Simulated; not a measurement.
## Twisted h-AlN/h-SiC alternating trilayer, 46.83° (114 atoms): geometry optimisation

The cell holds 114 atoms: 38 Al, 38 N, 19 Si and 19 C. Cell: a = 13.578 Å, b = 13.578 Å, c = 20.350 Å, α = 90.0°, β = 90.0°, γ = 120.0°. It derives from AlN and SiC. h-AlN (a = 3.13 A) under h-SiC (a = 3.1 A), alternating trilayer, commensurate cell of 19 unit cells a layer, twist 46.83 deg, both strained to the mean lattice constant; facing atoms 3.16, 3.19 A apart; 14 A of vacuum; flat layers, displaced by a Gaussian of 0.01 A; then relaxed. Regions: layer 1, 38 atoms (19 Al and 19 N); layer 2, 38 atoms (19 Si and 19 C); layer 3, 38 atoms (19 Al and 19 N). Vacuum lies along c.

| Quantity | Value |
| --- | --- |
| method | Kohn-Sham DFT, PBE+D3(BJ), PAW (set soft_2), plane waves |
| program | unnamed code |
| settings of one run | cutoff 420 eV, 1×1×1 k-mesh, fixed occupations, threads 4, repeats 1×1×1 |
| cost | 3 runs, 9.7 min in all on 4 threads of Arm Neoverse V1, shared host (the runs of this entry) |
| notes | One k-point samples the zone, so gaps and level spacings can miss the band edges. The program’s warnings: xc potential rough in thin density. The potential stands 4.99 eV above the highest filled level over the upper face and 5.02 eV under the lower one, a reading of the ionisation potential at this level on the run’s k-points, but a rough one: there is no dipole correction, and the values are taken inside the vacuum, not at the faces. |
| energy change in the relaxation | -60.53 meV/atom |
| r.m.s. displacement | 0.48 Å |
| largest displacement | 0.998 Å |
| free energy per atom | -455.6558 eV/atom |
| r.m.s. force component | 0.00865 eV/Å |
| spacing of highest filled and lowest empty level | 2.055 eV |
| potential in mid-vacuum, over the Fermi level | 5.007 eV |
| wall time of the 3 DFT runs | 9.7 min |

Relaxation lowers the energy by 60.5 meV/atom and moves atoms by 0.48 Å r.m.s.; the r.m.s. force component goes from 0.34 to 0.0086 eV/Å, and the gap from 1.97 to 2.06 eV. By the final cutoffs 0 of 171 bonded pairs parted and 13 joined. From the first step to the last the energy fell by 6.900 eV, and the largest move was 1.00 Å (N112, with 1 other atom within 2 % of it).

[Hosts, paths, dates, database ids (printed as entryN), source tags and the programs' standing remarks are cut or masked in the printed files.]
